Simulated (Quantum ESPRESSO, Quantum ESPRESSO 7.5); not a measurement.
# 1T-BiTeBr, 1 layer, stepped through the field along the normal

Wanted: a table for 1T-BiTeBr, 1 layer against the field along the normal, and what can be fitted to it.

Calculated with Quantum ESPRESSO 7.5; plane-wave DFT, PBE, GBRV ultrasoft pseudopotentials (geometry by pw.x at PBE-D3(BJ), GBRV ultrasoft).

## Step 1: The starting structure

The cell holds 3 atoms: 1 Br, 1 Bi and 1 Te. Its edges and angles: a = 4.296 Å, b = 4.296 Å, c = 20.111 Å, α = 90.0°, β = 90.0°, γ = 120.0°. It derives from BiTeBr. Vacuum lies along c.

As a file:

```cif
data_structure
_symmetry_space_group_name_H-M 'P 1'
_symmetry_Int_Tables_number 1
_cell_length_a 4.2965
_cell_length_b 4.2965
_cell_length_c 20.1108
_cell_angle_alpha 90.000
_cell_angle_beta 90.000
_cell_angle_gamma 120.000
_cell_volume 321.51
loop_
_atom_site_label
_atom_site_type_symbol
_atom_site_fract_x
_atom_site_fract_y
_atom_site_fract_z
_atom_site_occupancy
Br1 Br 0.66667 0.33333 0.42266 1
Bi2 Bi 0.00000 0.00000 0.49546 1
Te3 Te 0.33333 0.66667 0.57734 1
```

Set-up: Cell and atoms are relaxed without a field with a D3(BJ) correction and then held. Sawtooth field with dipole correction, 17 Å of vacuum in the starting cell, Fermi-Dirac smearing of 0.002 Ry; bands along a path at each field.

Members -0.05, 0.1, -0.1, 0.2, -0.2, 0.3 and -0.3 took the same steps and show in the table alone.

This sheet is a model structure: its symmetry is held, and its stability is not tested here.

## Step 2: Relaxing cell and ions of the reference

What the set-up leaves free in this member is relaxed.

ref.relax.in

```
&control
  prefix = 'ref.relax'
  outdir = './out'
  pseudo_dir = './pseudo'
  nstep = 80
  forc_conv_thr = 0.0004
  calculation = 'vc-relax'
  etot_conv_thr = 1e-06
/
&system
  ibrav = 0
  nat = 3
  ntyp = 3
  ecutwfc = 50
  ecutrho = 250
  vdw_corr = 'grimme-d3'
  dftd3_version = 4
  occupations = 'smearing'
  smearing = 'fd'
  degauss = 0.004
/
&electrons
  conv_thr = 1e-09
  mixing_beta = 0.4
  electron_maxstep = 120
  mixing_mode = 'plain'
/
&ions
/
&cell
  cell_dofree = '2Dxy'
  press_conv_thr = 0.3
/
ATOMIC_SPECIES
  Br  79.9040  br_pbe_v1.4.uspp.F.UPF
  Bi  208.9804  bi_pbe_v1.uspp.F.UPF
  Te  127.6000  te_pbe_v1.uspp.F.UPF
CELL_PARAMETERS angstrom
  4.29650000000000 0.00000000000000 0.00000000000000
  -2.14825000000000 3.72087814735984 0.00000000000000
  0.00000000000000 0.00000000000000 20.11082310012416
ATOMIC_POSITIONS crystal
  Br  0.666666666700 0.333333333300 0.422657986582
  Bi  0.000000000000 0.000000000000 0.495460861673
  Te  0.333333333300 0.666666666700 0.577342013418
K_POINTS automatic
  6 6 1 0 0 0
```

Started as:

```console
OMP_NUM_THREADS=1 mpirun -n 4 pw.x -nk 2 -in ref.relax.in > ref.relax.out
```

What it wrote:

```text
Program PWSCF v.7.5 starts
[citation notice left out]

     Parallel version (MPI & OpenMP), running on       4 processor cores
     Number of MPI processes:                 4
     Threads/MPI process:                     1

     MPI processes distributed on     1 nodes
[...]
Current dimensions of program PWSCF are:
     Max number of different atomic species (ntypx) = 10
     Max number of k-points (npk) =  40000
     Max angular momentum in pseudopotentials (lmaxx) =  4
     Message from routine setup:
     using ibrav=0 with symmetry is DISCOURAGED, use correct ibrav instead

     K-points division:     npool     =       2
     R & G space division:  proc/nbgrp/npool/nimage =       2
     Subspace diagonalization in iterative solution of the eigenvalue problem:
     a serial algorithm will be used

     Parallelization info
     --------------------
     sticks:   dense  smooth     PW     G-vecs:    dense   smooth      PW
     Min         571     456    126                72410    51840    7956
     Max         576     457    127                72411    51855    7975
     Sum        1147     913    253               144821   103695   15931

     Using Slab Decomposition

     bravais-lattice index     =            0
     lattice parameter (alat)  =       8.1192  a.u.
     unit-cell volume          =    2169.6352 (a.u.)^3
     number of atoms/cell      =            3
     number of atomic types    =            3
     number of electrons       =        28.00
     number of Kohn-Sham states=           18
     kinetic-energy cutoff     =      50.0000  Ry
     charge density cutoff     =     250.0000  Ry
     scf convergence threshold =      1.0E-09
     mixing beta               =       0.4000
     number of iterations used =            8  plain     mixing
     energy convergence thresh.=      1.0E-06
     force convergence thresh. =      4.0E-04
     press convergence thresh. =      3.0E-01
     Exchange-correlation= SLA  PW   PBE  PBE
                           (   1   4   3   4   0   0   0)
     nstep                     =           80

     celldm(1)=   8.119208  celldm(2)=   0.000000  celldm(3)=   0.000000
     celldm(4)=   0.000000  celldm(5)=   0.000000  celldm(6)=   0.000000

     crystal axes: (cart. coord. in units of alat)
               a(1) = (   1.000000   0.000000   0.000000 )
               a(2) = (  -0.500000   0.866025   0.000000 )
               a(3) = (   0.000000   0.000000   4.680746 )

     reciprocal axes: (cart. coord. in units 2 pi/alat)
               b(1) = (  1.000000  0.577350 -0.000000 )
               b(2) = (  0.000000  1.154701  0.000000 )
               b(3) = (  0.000000 -0.000000  0.213641 )

     PseudoPot. # 1 for Br read from file:
     ./pseudo/br_pbe_v1.4.uspp.F.UPF
     Pseudo is Ultrasoft + core correction, Zval =  7.0
     Generated by new atomic code, or converted to UPF format
     Using radial grid of  879 points,  6 beta functions with:
                l(1) =   0
                l(2) =   0
                l(3) =   1
                l(4) =   1
                l(5) =   2
                l(6) =   2
     Q(r) pseudized with  8 coefficients,  rinner =    1.100   1.100   1.100
                                                       1.100   1.100

     PseudoPot. # 2 for Bi read from file:
     ./pseudo/bi_pbe_v1.uspp.F.UPF
     Pseudo is Ultrasoft + core correction, Zval = 15.0
     Generated by new atomic code, or converted to UPF format
     Using radial grid of  899 points,  6 beta functions with:
                l(1) =   0
                l(2) =   0
                l(3) =   1
                l(4) =   1
                l(5) =   2
                l(6) =   2
     Q(r) pseudized with  6 coefficients,  rinner =    1.000   1.000   1.000
                                                       1.000   1.000

     PseudoPot. # 3 for Te read from file:
     ./pseudo/te_pbe_v1.uspp.F.UPF
     Pseudo is Ultrasoft + core correction, Zval =  6.0
     Generated by new atomic code, or converted to UPF format
     Using radial grid of  891 points,  5 beta functions with:
                l(1) =   0
                l(2) =   0
                l(3) =   1
                l(4) =   1
                l(5) =   2
     Q(r) pseudized with  6 coefficients,  rinner =    1.800   1.800   1.800
                                                       1.800   1.800

     atomic species   valence    mass     pseudopotential
     Br                7.00    79.90400     Br( 1.00)
     Bi               15.00   208.98040     Bi( 1.00)
     Te                6.00   127.60000     Te( 1.00)

      6 Sym. Ops. (no inversion) found

   Cartesian axes

     site n.     atom                  positions (alat units)
         1        Br     tau(   1) = (   0.5000000   0.2886751   1.9783545  )
         2        Bi     tau(   2) = (   0.0000000   0.0000000   2.3191262  )
         3        Te     tau(   3) = (  -0.0000000   0.5773503   2.7023910  )

     --------------------------------------------
     DFT-D3 Dispersion Correction (3-body terms):
     --------------------------------------------
       Reference C6 values for interpolation:

         atom   Coordination number   C6
         Br         0.000           334.26
         Br         0.997           338.48
         Te         0.000           851.07
         Te         0.981           850.20
         Te         1.964           837.16
         Bi         0.000          1235.06
         Bi         0.982          1188.09
         Bi         1.966          1132.10
         Bi         2.950          1067.76

       Values used:

         atom   Coordination number  R0_AB[au]  C6      C8
         Br         2.955            3.181    338.47  21401.43
         Bi         6.049            3.890   1067.76 147315.96
         Te         3.046            3.676    837.16  84978.06

         Molecular C6 ( Ry / a.u.^6 ) =      6384.53

     number of k points=     7  Fermi-Dirac smearing, width (Ry)=  0.0040
                       cart. coord. in units 2pi/alat
        k(    1) = (   0.0000000   0.0000000   0.0000000), wk =   0.0555556
        k(    2) = (   0.0000000   0.1924501   0.0000000), wk =   0.3333333
        k(    3) = (   0.0000000   0.3849002   0.0000000), wk =   0.3333333
        k(    4) = (   0.0000000  -0.5773503   0.0000000), wk =   0.1666667
        k(    5) = (   0.1666667   0.2886751   0.0000000), wk =   0.3333333
        k(    6) = (   0.1666667   0.4811252   0.0000000), wk =   0.6666667
        k(    7) = (   0.3333333   0.5773503   0.0000000), wk =   0.1111111

[...]
number of bfgs steps    =   3
[...]
new trust radius        =       0.1561763551 bohr
[...]
!    total energy              =    -258.78185085 Ry
[...]
Total force =     0.009407     Total SCF correction =     0.000035
[...]
number of bfgs steps    =   4
[...]
new trust radius        =       0.0434742252 bohr
[...]
!    total energy              =    -258.78212709 Ry
[...]
Total force =     0.003755     Total SCF correction =     0.000010
[...]
number of bfgs steps    =   5
[...]
new trust radius        =       0.0140791148 bohr
[...]
!    total energy              =    -258.78220962 Ry
[...]
Total force =     0.002258     Total SCF correction =     0.000024
[...]
number of bfgs steps    =   6
[...]
new trust radius        =       0.0154870263 bohr
[...]
!    total energy              =    -258.78234160 Ry
[...]
Total force =     0.000882     Total SCF correction =     0.000002
[...]
number of bfgs steps    =   7
[...]
new trust radius        =       0.0232305394 bohr
[...]
!    total energy              =    -258.78257787 Ry
[...]
Total force =     0.001483     Total SCF correction =     0.000004
[...]
number of bfgs steps    =   8
[...]
new trust radius        =       0.0348458091 bohr
[...]
!    total energy              =    -258.78285653 Ry
[...]
Total force =     0.003222     Total SCF correction =     0.000011
[...]
number of bfgs steps    =   9
[...]
new trust radius        =       0.0522687137 bohr
[...]
!    total energy              =    -258.78315513 Ry
[...]
Total force =     0.004655     Total SCF correction =     0.000006
[...]
number of bfgs steps    =  10
[...]
new trust radius        =       0.0682899579 bohr
[...]
!    total energy              =    -258.78335239 Ry
[...]
Total force =     0.004688     Total SCF correction =     0.000006
[...]
number of bfgs steps    =  11
[...]
new trust radius        =       0.0095893310 bohr
[...]
!    total energy              =    -258.78339143 Ry
[...]
Total force =     0.003100     Total SCF correction =     0.000018
[...]
number of bfgs steps    =  12
[...]
new trust radius        =       0.0113343509 bohr
[...]
!    total energy              =    -258.78341032 Ry
[...]
Total force =     0.000839     Total SCF correction =     0.000003
[...]
number of bfgs steps    =  13
[...]
new trust radius        =       0.0020917275 bohr
[...]
Self-consistent Calculation

     iteration #  1     ecut=    50.00 Ry     beta= 0.40
     Davidson diagonalization with overlap
     ethr =  1.00E-06,  avg # of iterations =  2.0

     Threshold (ethr) on eigenvalues was too large:
     Diagonalizing with lowered threshold

     Davidson diagonalization with overlap
     ethr =  2.80E-09,  avg # of iterations =  4.9

     negative rho (up, down):  4.444E-02 0.000E+00

     total cpu time spent up to now is      248.8 secs

     total energy              =    -258.78341119 Ry
     estimated scf accuracy    <       0.00000017 Ry

[...]
iteration #  7     ecut=    50.00 Ry     beta= 0.40
[...]
negative rho (up, down):  4.444E-02 0.000E+00

[...]
End of self-consistent calculation

          k = 0.0000 0.0000 0.0000 ( 12835 PWs)   bands (ev):

   -24.7894 -24.7894 -24.7789 -24.7727 -24.7727 -16.5472 -14.0674 -10.4125
    -4.1799  -3.9350  -3.9350  -2.8299  -2.5887  -2.5887  -0.7038   0.2252
     0.2252   2.8105

          k =-0.0000 0.1936 0.0000 ( 12936 PWs)   bands (ev):

   -24.7911 -24.7848 -24.7765 -24.7755 -24.7733 -16.4546 -13.8831 -10.5818
    -4.7875  -4.2861  -4.1803  -3.5124  -2.7927  -2.4662  -0.2091   0.5946
     0.6967   3.1240

          k =-0.0000 0.3871 0.0000 ( 12976 PWs)   bands (ev):

   -24.7962 -24.7811 -24.7768 -24.7732 -24.7700 -16.2590 -13.3786 -11.1261
    -5.8262  -4.8254  -4.6105  -3.5908  -3.0754  -2.9998   0.0302   1.0079
     1.2481   3.2055

          k = 0.0000-0.5807 0.0000 ( 13030 PWs)   bands (ev):

   -24.7993 -24.7833 -24.7761 -24.7698 -24.7668 -16.1554 -12.9400 -11.6228
    -6.2251  -4.9558  -4.8002  -3.6908  -3.2359  -3.1875   0.1488   1.1004
     1.1337   2.9294

          k = 0.1676 0.2903 0.0000 ( 12931 PWs)   bands (ev):

   -24.7923 -24.7814 -24.7790 -24.7748 -24.7708 -16.3098 -13.5316 -10.9476
    -5.3052  -5.2041  -4.3840  -3.5913  -3.3217  -2.5286   0.4019   0.6017
     1.2728   3.4948

          k = 0.1676 0.4839 0.0000 ( 12955 PWs)   bands (ev):

   -24.7944 -24.7812 -24.7791 -24.7734 -24.7673 -16.1578 -12.9475 -11.5913
    -5.9854  -5.3597  -4.9284  -3.7508  -3.3918  -2.8648   0.6043   0.9384
     1.3537   3.5150

[...]
the Fermi energy is    -1.5279 ev

!    total energy              =    -258.78341126 Ry
     estimated scf accuracy    <          3.4E-12 Ry
     smearing contrib. (-TS)   =      -0.00000000 Ry
     internal energy E=F+TS    =    -258.78341126 Ry

     The total energy is F=E-TS. E is the sum of the following terms:
     one-electron contribution =    -713.60250668 Ry
     hartree contribution      =     362.45486688 Ry
     xc contribution           =    -105.14675495 Ry
     ewald contribution        =     197.56546836 Ry
     DFT-D3 Dispersion         =      -0.05448488 Ry

     convergence has been achieved in   7 iterations

     negative rho (up, down):  4.444E-02 0.000E+00

     Forces acting on atoms (cartesian axes, Ry/au):

     atom    1 type  1   force =     0.00000000   -0.00000000   -0.00021513
     atom    2 type  2   force =     0.00000000   -0.00000000    0.00033505
     atom    3 type  3   force =     0.00000000    0.00000000   -0.00011992

     Total force =     0.000416     Total SCF correction =     0.000005

     Computing stress (Cartesian axis) and pressure

     negative rho (up, down):  4.444E-02 0.000E+00
          total   stress  (Ry/bohr**3)                   (kbar)     P=        0.01
   0.00000011   0.00000000   0.00000000            0.02        0.00        0.00
   0.00000000   0.00000011   0.00000000            0.00        0.02        0.00
   0.00000000   0.00000000  -0.00000011            0.00        0.00       -0.02

     Energy error            =      9.4E-07 Ry
     Gradient error          =      3.4E-04 Ry/Bohr
     Cell gradient error     =      1.6E-02 kbar

     bfgs converged in  15 scf cycles and  14 bfgs steps
     (criteria: energy <  1.0E-06 Ry, force <  4.0E-04 Ry/Bohr, cell <  3.0E-01 kbar)

     End of BFGS Geometry Optimization

     Final enthalpy           =    -258.7834112646 Ry

     File ./out/ref.relax.bfgs deleted, as requested
Begin final coordinates
     new unit-cell volume =   2145.02378 a.u.^3 (   317.85973 Ang^3 )
     density =      2.17577 g/cm^3

CELL_PARAMETERS (angstrom)
   4.272061695   0.000000000   0.000000000
  -2.136030848   3.699713955   0.000000000
   0.000000000   0.000000000  20.110823100

ATOMIC_POSITIONS (crystal)
Br               0.6666666667        0.3333333333        0.4081919705
Bi              -0.0000000000       -0.0000000000        0.4996006893
Te               0.3333333333
```

Wall time 4.8 min (4 MPI ranks of Arm Neoverse V1, shared host); peak memory 0.83 GiB.

The steps of the relaxation:

| step | energy less that of the first step (eV) | largest force (eV/Å) | volume (Å³) |
| --- | --- | --- | --- |
| 1 | 0.0000 | 1.6224 | 321.51 |
| 2 | -0.0923 | 1.3532 | 323.31 |
| 3 | -0.1733 | 1.0755 | 325.16 |
| 4 | -0.2591 | 0.6908 | 327.73 |
| 5 | -0.3176 | 0.1784 | 331.20 |
| 6 | -0.3214 | 0.0763 | 331.76 |
| 7 | -0.3225 | 0.0474 | 331.52 |
| 8 | -0.3243 | 0.0163 | 330.82 |
| 9 | -0.3275 | 0.0271 | 329.19 |
| 10 | -0.3313 | 0.0663 | 326.76 |
| 11 | -0.3353 | 0.0977 | 323.14 |
| 12 | -0.3380 | 0.0961 | 318.43 |
| 13 | -0.3386 | 0.0607 | 317.77 |
| 14 | -0.3388 | 0.0176 | 317.72 |
| 15 | -0.3388 | 0.0086 | 317.86 |
| 16 | -0.3389 | 0.0088 | 317.86 |

| cell as run | before | after | change |
| --- | --- | --- | --- |
| a (Å) | 4.296 | 4.272 | -0.6 % |
| b (Å) | 4.296 | 4.272 | -0.6 % |

The atoms that moved most (Å, along periodic axes as changes of fractional coordinates times the final cell, across vacuum about the mean position):

| atom | dx | dy | dz | length |
| --- | --- | --- | --- | --- |
| Br1 | 0.000 | 0.000 | -0.291 | 0.291 |
| Te3 | 0.000 | 0.000 | 0.208 | 0.208 |
| Bi2 | 0.000 | 0.000 | 0.083 | 0.083 |

The relaxed structure:

```xyz
3
Lattice="4.2721 0.0000 0.0000 -2.1360 3.6997 0.0000 0.0000 0.0000 20.1108" Properties=species:S:1:pos:R:3
Br    2.1360    1.2332    8.2091
Bi    0.0000    0.0000   10.0474
Te    0.0000    2.4665   11.8185
```

 The last row is no step: it is a fresh SCF in the final cell with a new plane-wave basis, -0 meV from the row before.

This step gave:

```
free energy  : -3520.9277 eV
Fermi energy : -1.528 eV
```

(Part 1 of 4 ends here.)

[Logs are printed without paths, hosts, clocks, repeated set-up lines and the standing remarks that a program may print on its own settings, such as how far it seeks lower states.]

[Hosts, paths, dates, database ids (printed as entryN), source tags and the programs' standing remarks are cut or masked in the printed files.]

[Maps of the electrostatic potential energy from the unnamed code leave out the sawtooth potential of an applied field or a dipole correction, so their vacuum need not be flat; planar profiles and work functions include it.]
